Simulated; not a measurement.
# I(V) of Pd(111) / 5.0 Å vacuum / Ru(0001)

Wanted: I(V), the biased transmission and the potential profile of Pd(111) / 5.0 Å vacuum / Ru(0001).

Main program and level: unnamed code; plane-wave DFT, PBE, PAW files; density and current solved under bias between two reservoirs (Landauer), atoms on ideal sites; PAW set soft_1.

**1. Starting point**

The cell holds 23 atoms: 11 Pd and 12 Ru. Its edges and angles: a = 2.751 Å, b = 2.751 Å, c = 64.249 Å, α = 90.0°, β = 90.0°, γ = 120.0°. It derives from Pd and Ru. Regions: left lead, 11 atoms (11 Pd); right lead, 12 atoms (12 Ru). Vacuum lies along c.

**2. Current against voltage**

The density is solved on a 8×8 mesh with one point along the slab's normal, since vacuum closes the cell; the transmission takes a finer 18×18 mesh, because tunnelling weighs small parts of the zone. The current is taken at 300 K, and the energy step of 0.036 eV resolves that Fermi function; the density is filled with the wider smearing of 0.1 eV, which the coarser mesh needs. The outer part of each lead acts as a reservoir. Both signs of the bias are run because the two electrodes differ.

Input file input.yaml:

```yaml
crystal:
  lattice:
    - [2.7505039575, 0.0, 0.0]
    - [-1.3752519787, 2.3820063004, 0.0]
    - [0.0, 0.0, 64.24891065]
  atoms:
    - { symbol: Pd, position: [0.0, 0.0, 0.1089512636] }
    - { symbol: Pd, position: [0.3333333333, 0.6666666667, 0.1439055851] }
    - { symbol: Pd, position: [0.6666666667, 0.3333333333, 0.1788599065] }
    - { symbol: Pd, position: [0.0, 0.0, 0.213814228] }
    - { symbol: Pd, position: [0.3333333333, 0.6666666667, 0.2487685495] }
    - { symbol: Pd, position: [0.6666666667, 0.3333333333, 0.283722871] }
    - { symbol: Pd, position: [0.0, 0.0, 0.3186771924] }
    - { symbol: Pd, position: [0.3333333333, 0.6666666667, 0.3536315139] }
    - { symbol: Pd, position: [0.6666666667, 0.3333333333, 0.3885858354] }
    - { symbol: Pd, position: [0.0, 0.0, 0.4235401568] }
    - { symbol: Pd, position: [0.3333333333, 0.6666666667, 0.4584944783] }
    - { symbol: Ru, position: [0.3333333333, 0.6666666667, 0.5363168095] }
    - { symbol: Ru, position: [0.6666666667, 0.3333333333, 0.5685651665] }
    - { symbol: Ru, position: [0.3333333333, 0.6666666667, 0.6008135234] }
    - { symbol: Ru, position: [0.6666666667, 0.3333333333, 0.6330618804] }
    - { symbol: Ru, position: [0.3333333333, 0.6666666667, 0.6653102374] }
    - { symbol: Ru, position: [0.6666666667, 0.3333333333, 0.6975585944] }
    - { symbol: Ru, position: [0.3333333333, 0.6666666667, 0.7298069514] }
    - { symbol: Ru, position: [0.6666666667, 0.3333333333, 0.7620553084] }
    - { symbol: Ru, position: [0.3333333333, 0.6666666667, 0.7943036654] }
    - { symbol: Ru, position: [0.6666666667, 0.3333333333, 0.8265520224] }
    - { symbol: Ru, position: [0.3333333333, 0.6666666667, 0.8588003794] }
    - { symbol: Ru, position: [0.6666666667, 0.3333333333, 0.8910487364] }
kpoints:
  mp_grid: { grid: [8, 8, 1] }
hamiltonian:
  xc: pbe
  pseudopotentials: { kind: paw, paw: { folder: soft_1 } }
scf:
  occupations: { method: fermi_dirac, width: 0.1 }
  max_iter: 80
output:
  current_voltage:
    leads: [[4, 5], [16, 18]]
    bias: [0.5, -0.5, 1.0, -1.0]
    kmesh: [18, 18]
    de: 0.036
    electrode_ends: [10, 11]
  write_potential: true
  write_density: true
  volumetric_format: npy
  elf: true
```

The run is started by

```
> dft run input.yaml --threads 4 --pin off --max-ram 15360MiB --backend cpu --events-out ev --progress --plain --runs-dir out
```

Numbers of over 12 decimals in the logs are rounded to 6 here.

Output:

```text
Engine: dft, aarch64-unknown-linux-gnu
Pseudopotentials: kind: paw
Pseudopotential: Pd, paw, valence charge 18, recommended cutoff 420 eV (normal), soft_1/Pd.paw
Pseudopotential: Ru, paw, valence charge 16, recommended cutoff 420 eV (normal), soft_1/Ru.paw
Functional definition: PBE
  parameter kappa = 0.804
  parameter beta = 0.066725
  exchange = pbe_x(kappa = kappa, mu = beta*pi^2/3)
  correlation = pbe_c(beta = beta)
Crystal: 23 atoms, lattice volume = 420.941 Å³
Basis set: ecut = 420 eV, 8225 PW (Γ)
Bands: 234, of which v1, the nominal top of the filled ones, is band 195 counted from 1 (194 counted from 0)
Symmetry: 6 space group operations
Space group: P3m1 (ITA 156), of the structure as read, at distance tolerance 7.5e-5 Å
k-points: 10 of 64 (time reversal used)
Non-local potential: Pd, projectors of the file, l = 0: 2, l = 1: 2, l = 2: 2, l = 3: 1
Non-local potential: Ru, projectors of the file, l = 0: 3, l = 1: 2, l = 2: 2, l = 3: 1
PAW form: soft (Blöchl's): semilocal exchange-correlation on the pseudo side does not see the compensation charge
PAW one-centre angular grid: Pd, 590 points (default); XC on 64 Gauss nodes
PAW one-centre angular grid: Ru, 590 points (default); XC on 64 Gauss nodes
Initial wavefunctions: pseudopotential atomic-orbital guess
Functional: x = pbe(κ = 0.804, μ = 0.219515), c = pbe(β = 0.066725)
SCF iter   1: F=—  HF=-147309.720372 eV  |F-HF|=—  |Δ(HF+E_count)|=         —  Δρ=3.23e-1  dr2=8.66e4  ethr=3.10e-3  ⟨swp⟩=6.7  Hψ=9293  notcnv=0  defer=29
preconditioner: auto → LDOS  [metal: Δε(μ)=0.022 eV  Ē_g=6.113 eV  σ=0.100 eV  W_gap=0.06  n_scr=120 (ndim 8)  ℏωp=26.0 eV  f_vac=0.207  D(μ)=35.34/eV (n_scr^D=432)  β→1.0]
SCF iter   2: F=—  HF=-147276.298684 eV  |F-HF|=—  |Δ(HF+E_count)|=    3.34e1  Δρ=1.95e-1  dr2=1.53e3  ethr=3.10e-3  ⟨swp⟩=3.8  Hψ=6371  notcnv=0  defer=71
SCF iter   3: F=—  HF=-147244.031388 eV  |F-HF|=—  |Δ(HF+E_count)|=    3.23e1  Δρ=2.79e-2  dr2=1.93e2  ethr=3.10e-3  ⟨swp⟩=3.0  Hψ=6106  notcnv=0  defer=109
SCF iter   4: F=—  HF=-147243.591594 eV  |F-HF|=—  |Δ(HF+E_count)|=   4.40e-1  Δρ=1.17e-2  dr2=8.93e0  ethr=3.10e-3  ⟨swp⟩=2.4  Hψ=2863  notcnv=0  defer=94
SCF iter   5: F=—  HF=-147243.616561 eV  |F-HF|=—  |Δ(HF+E_count)|=   2.50e-2  Δρ=4.50e-3  dr2=4.81e-1  ethr=2.29e-3  ⟨swp⟩=2.0  Hψ=2493  notcnv=0  defer=94
SCF iter   6: F=—  HF=-147243.598517 eV  |F-HF|=—  |Δ(HF+E_count)|=   1.80e-2  Δρ=2.03e-3  dr2=3.36e-1  ethr=1.23e-4  ⟨swp⟩=2.1  Hψ=3221  notcnv=0  defer=95
SCF iter   7: F=—  HF=-147243.597800 eV  |F-HF|=—  |Δ(HF+E_count)|=   7.17e-4  Δρ=1.01e-3  dr2=9.73e-2  ethr=8.61e-5  ⟨swp⟩=1.6  Hψ=2411  notcnv=0  defer=95
SCF iter   8: F=—  HF=-147243.597361 eV  |F-HF|=—  |Δ(HF+E_count)|=   4.40e-4  Δρ=5.28e-4  dr2=4.56e-3  ethr=2.49e-5  ⟨swp⟩=1.5  Hψ=2266  notcnv=0  defer=95
SCF iter   9: F=—  HF=-147243.597199 eV  |F-HF|=—  |Δ(HF+E_count)|=   1.61e-4  Δρ=1.74e-4  dr2=3.63e-4  ethr=1.17e-6  ⟨swp⟩=1.8  Hψ=2794  notcnv=0  defer=95
SCF iter  10: F=—  HF=-147243.597192 eV  |F-HF|=—  |Δ(HF+E_count)|=   7.88e-6  Δρ=6.77e-5  dr2=1.59e-4  ethr=9.31e-8  ⟨swp⟩=1.9  Hψ=2891  notcnv=0  defer=95
SCF iter  11: F=—  HF=-147243.597191 eV  |F-HF|=—  |Δ(HF+E_count)|=   5.77e-7  Δρ=2.18e-5  dr2=1.63e-5  ethr=4.08e-8  ⟨swp⟩=1.1  Hψ=2368  notcnv=0  defer=95
SCF iter  12: F=—  HF=-147243.598065 eV  |F-HF|=—  |Δ(HF+E_count)|=   8.74e-4  Δρ=1.29e-5  dr2=2.43e-6  ethr=4.18e-9  ⟨swp⟩=2.3  Hψ=3438  notcnv=0  defer=95
SCF iter  13: F=—  HF=-147243.598065 eV  |F-HF|=—  |Δ(HF+E_count)|=   1.07e-7  Δρ=4.56e-6  dr2=3.19e-7  ethr=6.24e-10  ⟨swp⟩=2.1  Hψ=3305  notcnv=0  defer=95
SCF iter  14: F=-147243.598065 eV  HF=-147243.598065 eV  |F-HF|=5.56e-8  |Δ(HF+E_count)|=   1.72e-8  Δρ=2.26e-6  dr2=5.88e-8  ethr=2.56e-11  ⟨swp⟩=11.5  Hψ=7074  notcnv=0
SCF 1 converged in 14 iterations: F = -147243.598065 eV  dr2 = 5.88e-8
[...]
bias +0 V, iteration  1: dr2 2.02e-1 eV, mean Fermi level 15.4843 eV
bias +0 V, iteration  2: dr2 1.50e-2 eV, mean Fermi level 15.4849 eV
bias +0 V, iteration  3: dr2 3.20e-3 eV, mean Fermi level 15.4860 eV
bias +0 V, iteration  4: dr2 2.91e-4 eV, mean Fermi level 15.4859 eV
bias +0 V, iteration  5: dr2 7.00e-5 eV, mean Fermi level 15.4861 eV
bias +0 V, iteration  6: dr2 1.50e-5 eV, mean Fermi level 15.4862 eV
bias +0 V, iteration  7: dr2 3.12e-6 eV, mean Fermi level 15.4862 eV
bias +0 V, iteration  8: dr2 2.60e-7 eV, mean Fermi level 15.4862 eV
bias +0 V, iteration  9: dr2 9.38e-8 eV, mean Fermi level 15.4862 eV
bias +0.5 V, iteration  1: dr2 1.15e3 eV, mean Fermi level 15.4329 eV
bias +0.5 V, iteration  2: dr2 1.69e2 eV, mean Fermi level 15.4531 eV
bias +0.5 V, iteration  3: dr2 2.62e0 eV, mean Fermi level 15.4910 eV
bias +0.5 V, iteration  4: dr2 6.33e-3 eV, mean Fermi level 15.4899 eV
bias +0.5 V, iteration  5: dr2 1.06e-3 eV, mean Fermi level 15.4896 eV
[...]
bias -1 V, iteration  9: dr2 1.33e-5 eV, mean Fermi level 15.4911 eV
bias -1 V, iteration 10: dr2 1.71e-6 eV, mean Fermi level 15.4911 eV
bias -1 V, iteration 11: dr2 6.61e-7 eV, mean Fermi level 15.4911 eV
bias -1 V, iteration 12: dr2 3.06e-7 eV, mean Fermi level 15.4911 eV
bias -1 V, iteration 13: dr2 1.73e-8 eV, mean Fermi level 15.4911 eV
transmission: 148 of 1480 steps passed
transmission: 296 of 1480 steps passed
[...]
transmission: 1480 of 1480 steps passed
WARN: The output density's exchange-correlation potential varies sharply where the density is thin. Do not read a vacuum level from v_tot or v_xc, or from such a field of the output density. On a cell that repeats whose density bears no net charge and no dipole along the vacuum's axis use v_es (v_loc + v_h of the components); under efield.dipole_correction with no amplitude use v_es + v_field, which holds any externa [...]
SCF converged after 14 iterations
Free energy (F): -147243.598065 eV
Harris-Foulkes:  -147243.598065 eV  (|F-HF|=5.56e-8)
Internal energy: -147242.552615 eV  (E = F + TS)
E sigma→0 (E₀):  -147243.075340 eV
Entropy (-TS):   -1.045451 eV (-45.454 meV/atom)
Fermi energy:    15.480086 eV
--- Per-component energies (eV) ---
  E_band       = -4522.279134
  E_kinetic    = 10455.581529
  E_local      = -667813.642763  (includes V_loc(G=0)·N_el)
  E_nonlocal   = 9032.889293
  E_hartree    = 328216.870747
  E_xc         = -3560.976794
  E_vxc        = -4502.918846  (∫ρ·V_xc dr)
  E_paw        = -83939.232819  (= ΣΔE_a)
  E_vpaw       = -8127.906887  (= ΣTr[D̂ρ^β])
  E_aug_tail   = 0.010499  (compensation charges beyond the density's cutoff)
  E_ewald      = 260365.947693
  E_smearing   = -1.045451  (= −TS)
  E_closure    = -0.000000  (closes the sum)
  Σ components = -147243.598065   (vs F -147243.598065, Δ=0.00e0)
--- Band table (eV; the first three rows and the last of 10) ---
  k-point 0: bands = [... 191 lower, 14.5095, 14.5095, 14.6367, 14.6367, 14.6496, 14.7347, 14.7347, 14.8523, ... 35 higher]
  k-point 1: bands = [... 191 lower, 14.2887, 14.3528, 14.4036, 14.5004, 14.5489, 14.5912, 14.5941, 14.6369, ... 35 higher]
  k-point 2: bands = [... 191 lower, 14.6112, 14.6850, 14.8087, 14.8345, 14.9306, 14.9847, 15.0177, 15.0221, ... 35 higher]
  k-point 9: bands = [... 191 lower, 15.5015, 16.0711, 16.1499, 16.1983, 16.5019, 16.5065, 16.5233, 16.5578, ... 35 higher]
--- Current–voltage curve ---
  leads      : [4, 5] from 7.00 to 29.46 and [16, 18] from 34.46 to 57.25 Å, reservoirs outside 21.29 and 42.75
  electrodes : end at 29.46 and 34.46 Å
  density    : 260 bands, filled at a thermal energy of 1.000e-1 eV; current at 300 K
  bias (V)   current (A)   every other point   every other energy   edges, levels   drop (V)   electrons moved   misfit (meV)   iterations
        +0      0.0000e0            0.0000e0             0.0000e0        0.0000e0     +0.000            0.00e0           64.2   9
      +0.5     3.1677e-6           2.8553e-6            3.1697e-6       7.7201e-8     +0.480           7.19e-3           59.3   11
      -0.5    -3.1780e-6          -4.0738e-6           -3.1765e-6      8.9797e-10     -0.473          -6.82e-3           67.6   8
        +1     6.0944e-6           6.1889e-6            6.0896e-6       5.2103e-8     +0.960           1.46e-2           55.4   11
        -1    -5.5003e-6          -5.3070e-6           -5.5185e-6       1.8945e-9     -0.943          -1.19e-2           80.8   13
  At 0 V the conductance is 6.3017e-6 S, 9.6184e13 S/m².
```

It took 13 min on 4 threads of Arm Neoverse V2, shared host; peak memory 3.1 GiB.

In the SCF lines HF is the Harris–Foulkes energy and dr2 the Hartree energy of the density residual, in eV; the loop may stop once dr2 is under the threshold and the program's other checks hold. Hψ counts applications of the Hamiltonian.

This step gave:

- free energy: -147243.5981 eV
- energy at zero smearing: -147243.0753 eV
- Fermi energy: 15.48 eV
- conductance at 0 V: 9.62e13 S/m²
- conductance at 0 V per cell: 0.08133 G₀
- current at 0.5 V: 3.17e-6 A
- voltage drop at 0.5 V: 0.4801 V
- current at -0.5 V: -3.18e-6 A
- voltage drop at -0.5 V: -0.4732 V
- current at 1 V: 6.09e-6 A
- voltage drop at 1 V: 0.9602 V
- current at -1 V: -5.50e-6 A
- voltage drop at -1 V: -0.9434 V
- cell area: 6.552 Å²
- I/V at the lowest positive bias, per cell: 0.08177 G₀

Cell area 6.552 Å². The current through one cell, I by bias:

```
bias (V)  current through one cell, I (μA)
  -1.000                             -5.50
  -0.500                             -3.18
   0.000                                 0
   0.500                              3.17
   1.000                              6.09
```

Curves for up to five of the biases; the window between the two Fermi levels is ±V/2. Transmission per spin, zone mean against energy, zero at the mean Fermi level; read off at these points:

```
energy (eV)     0 V   0.5 V  -0.5 V     1 V    -1 V
     -0.792       -       -       -  0.0837  0.0447
     -0.720       -       -       -  0.0894  0.0415
     -0.648       -       -       -   0.108  0.0295
     -0.612       -       -       -   0.107  0.0328
     -0.540       -  0.0841  0.0819   0.113  0.0435
     -0.468       -  0.0922  0.0467  0.0939  0.0424
     -0.396       -   0.108  0.0583  0.0889  0.0366
     -0.360       -  0.0997  0.0634  0.0991  0.0685
     -0.288  0.0777   0.103  0.0831   0.106  0.0392
     -0.216   0.107  0.0960  0.0623  0.0763  0.0429
     -0.180   0.112  0.0919  0.0662  0.0753  0.0499
     -0.144   0.104  0.0921  0.0997  0.0733  0.0640
     -0.108  0.0965  0.0820  0.0743  0.0797  0.0827
     -0.036  0.0834  0.0746  0.0784  0.0793  0.0633
      0.000  0.0804  0.0729  0.0991   0.113  0.0666
      0.036  0.0779  0.0726   0.105  0.0847  0.0825
      0.108  0.0750  0.0665  0.0885  0.0855  0.0808
      0.144  0.0677  0.0700  0.0841  0.0844  0.0777
      0.216  0.0649  0.0886  0.0796  0.0685   0.113
      0.288  0.0633  0.0668  0.0796  0.0682  0.0903
      0.360       -  0.0598  0.0689  0.0590  0.0856
      0.396       -  0.0578  0.0688  0.0529  0.0831
      0.468       -  0.0447  0.0685  0.0441  0.0838
      0.540       -  0.0476  0.0685  0.0470  0.0767
      0.612       -       -       -  0.0519  0.0722
      0.648       -       -       -  0.0491  0.0725
      0.720       -       -       -  0.0478  0.0722
      0.792       -       -       -  0.0494  0.0734
```

Table of open channels of the leads at 0 V, zone mean by energy, zero at the Fermi level:

```
energy (eV)  channels left  channels right
     -0.288           1.98            1.43
     -0.252           2.13            1.47
     -0.216           2.02            1.47
     -0.180           1.94            1.43
     -0.144           1.83            1.47
     -0.108           1.85            1.49
     -0.072           1.59            1.45
     -0.036           1.43            1.54
      0.000           1.30            1.52
      0.036           1.02            1.52
      0.072           1.04            1.47
      0.108          0.910            1.43
      0.144          0.910            1.40
      0.180          0.781            1.45
      0.216          0.651            1.43
      0.252          0.568            1.36
      0.288          0.485            1.36
```

Hartree potential energy less that at 0 V, planar mean against z:

```
z (Å)  0.5 V (eV)  -0.5 V (eV)  1 V (eV)  -1 V (eV)
  2.5       0.110       -0.114     0.225     -0.217
  5.0       0.225       -0.225     0.452     -0.441
  7.5       0.252       -0.250     0.505     -0.494
 10.0       0.252       -0.249     0.505     -0.493
 12.5       0.249       -0.246     0.500     -0.488
 15.0       0.247       -0.243     0.494     -0.484
 17.5       0.244       -0.243     0.489     -0.483
 20.0       0.245       -0.243     0.489     -0.484
 22.5       0.249       -0.246     0.497     -0.489
 25.0       0.249       -0.247     0.499     -0.491
 27.5       0.248       -0.244     0.495     -0.488
 30.0       0.240       -0.238     0.471     -0.477
 32.5      -0.123        0.110    -0.256      0.150
 35.0      -0.232        0.230    -0.467      0.447
 37.5      -0.229        0.222    -0.463      0.431
 40.0      -0.233        0.227    -0.469      0.445
 42.5      -0.236        0.232    -0.473      0.465
 45.0      -0.238        0.238    -0.476      0.482
 47.5      -0.239        0.240    -0.477      0.487
 50.0      -0.243        0.245    -0.485      0.497
 52.5      -0.246        0.248    -0.491      0.503
 55.0      -0.247        0.250    -0.495      0.506
 57.5      -0.248        0.250    -0.495      0.505
 60.0      -0.205        0.203    -0.403      0.412
 62.5     -0.0908       0.0870    -0.174      0.181
```

ELF in the ca plane at fractional y = 0.667, with atoms of Pd and Ru within 0.2 Å of it. It is the smooth field of the valence electrons, not physical close to the nuclei.

Ten even steps from '0' (0.02) to '9' (0.59), each cell a mean:
```
34664334565322333321000023444444346643444444
35665334565322333321000023444444346643444444
33554333454233555321000012346654445544456544
33333222333336767631000011379985543444589964
33332222233346535731000001499996454454699984
33332222233346535731000001499996454454699984
33332222333336667631000011379985543444589964
33443223444334565421000012346654434444456644
```
Columns run along c (16.0 Å, from fractional 0.37 to 0.62 of the cell), rows up along a (2.8 Å). Atoms in or near the plane, at fractional coordinates: Pd at (0.46, 0.33), Ru at (0.54, 0.33), Ru at (0.60, 0.33).

Valence density in the ca plane at fractional y = 0.667, with atoms of Pd and Ru within 0.2 Å of it. It is the smooth field of the valence electrons, not physical close to the nuclei.

Ten steps, logarithmic in the rise over the least value, from '0' (0 e/Å³) to '9' (14 e/Å³), each cell a mean:
```
23554223554212222100000000122222245532222222
23554223554212222100000000122222245532222222
23443222343223454210000000134543234432345432
22222112222225787420000001257764223322467753
21221111121236999620000001378985322223589863
21221111121236999620000001378985322223589863
22222112222225787520000001257874222222478753
22333222343223454210000000135543233332345432
```
Columns run along c (16.0 Å, from fractional 0.37 to 0.62 of the cell), rows up along a (2.8 Å). Atoms in or near the plane, at fractional coordinates: Pd at (0.46, 0.33), Ru at (0.54, 0.33), Ru at (0.60, 0.33).

Electrostatic potential energy in the ca plane at fractional y = 0.667, with atoms of Pd and Ru within 0.2 Å of it. With pseudopotentials it is smooth inside the atoms' cores, unlike the true potential.

Ten even steps from '0' (-66 eV) to '9' (20 eV), each cell a mean:
```
98668998767999999999999999999999976679998999
98668998767999999999999999999999976679998999
98878999878999777999999999987678987789876789
99999999999997434799999999862147998899731268
99999999999985202689999999830015999998500038
99999999999985202689999999830015999998500038
99999999999997434799999999851137999999731258
99888999888998767999999999986678987789876689
```
Columns run along c (16.0 Å, from fractional 0.37 to 0.62 of the cell; values clipped at the 3rd and 97th percentile), rows up along a (2.8 Å). Atoms in or near the plane, at fractional coordinates: Pd at (0.46, 0.33), Ru at (0.54, 0.33), Ru at (0.60, 0.33).

The biased cycles converged, and the potential of a lead differs from one period to the next by at most 81 meV, more than the few hundredths of an eV wanted.

By hand: at 1 V the transmission averages 0.0783 per spin between −V/2 and V/2, so I ≈ G0 T V = 7.748×10⁻⁵ S × 0.0783 × 1 V = 6.1e-6 A, against 6.1e-6 A from the program's sum.

**3. Slope of the curve**

This step: plane-wave DFT, PBE, PAW files; density and current solved under bias between two reservoirs (Landauer), differences of the sweep; PAW set soft_1.

The dI/dV by differences by bias:

```
bias (V)  dI/dV by differences (G0 a cell)
  -0.750                            0.0599
  -0.250                            0.0820
   0.250                            0.0818
   0.750                            0.0755
```

Rectification, by row:

```
|V| (V)  I(+V) / |I(-V)|
    0.5           0.9968
      1            1.108
```

**4. What came out**

* conductance at 0 V: 9.6e13 S/m²
* current density at -1 V: -8.40e13 A/m²
* current density at -0.5 V: -4.85e13 A/m²
* current density at 0.5 V: 4.83e13 A/m²
* current density at 1 V: 9.30e13 A/m²
* voltage drop at 1 V: 0.960 V

In words: The junction passes 9.3e13 A/m² at 1 V and has a conductance of 9.6e13 S/m² at 0 V. With 0.081 G0 per surface cell the junction lies between tunnelling and contact. 96.0 % of the bias falls between the cuts in the two leads at 1 V, the rest at the reservoirs. From 0.5 to 1 V in size, I/V changes by a factor of 0.96 on the positive branch (near linear) and 0.87 on the negative one (near linear). At ±1 V the current is 1.1 times larger when the lower lead has the higher Fermi level, and the half mesh gives the same sense (1.2). The leads' potential fails to repeat by up to 81 meV, more than the few hundredths of an eV wanted. On every other k-point the current differs by up to 28 % (at -0.5 V), so the mesh isn't converged. Ru(0001) is stretched by 1.7 % in plane to fit Pd(111), at its own atomic volume.

[Logs are printed without paths, hosts, clocks, repeated set-up lines and the standing remarks that a program may print on its own settings, such as how far it seeks lower states.]

[Hosts, paths, dates, database ids (printed as entryN), source tags and the programs' standing remarks are cut or masked in the printed files.]
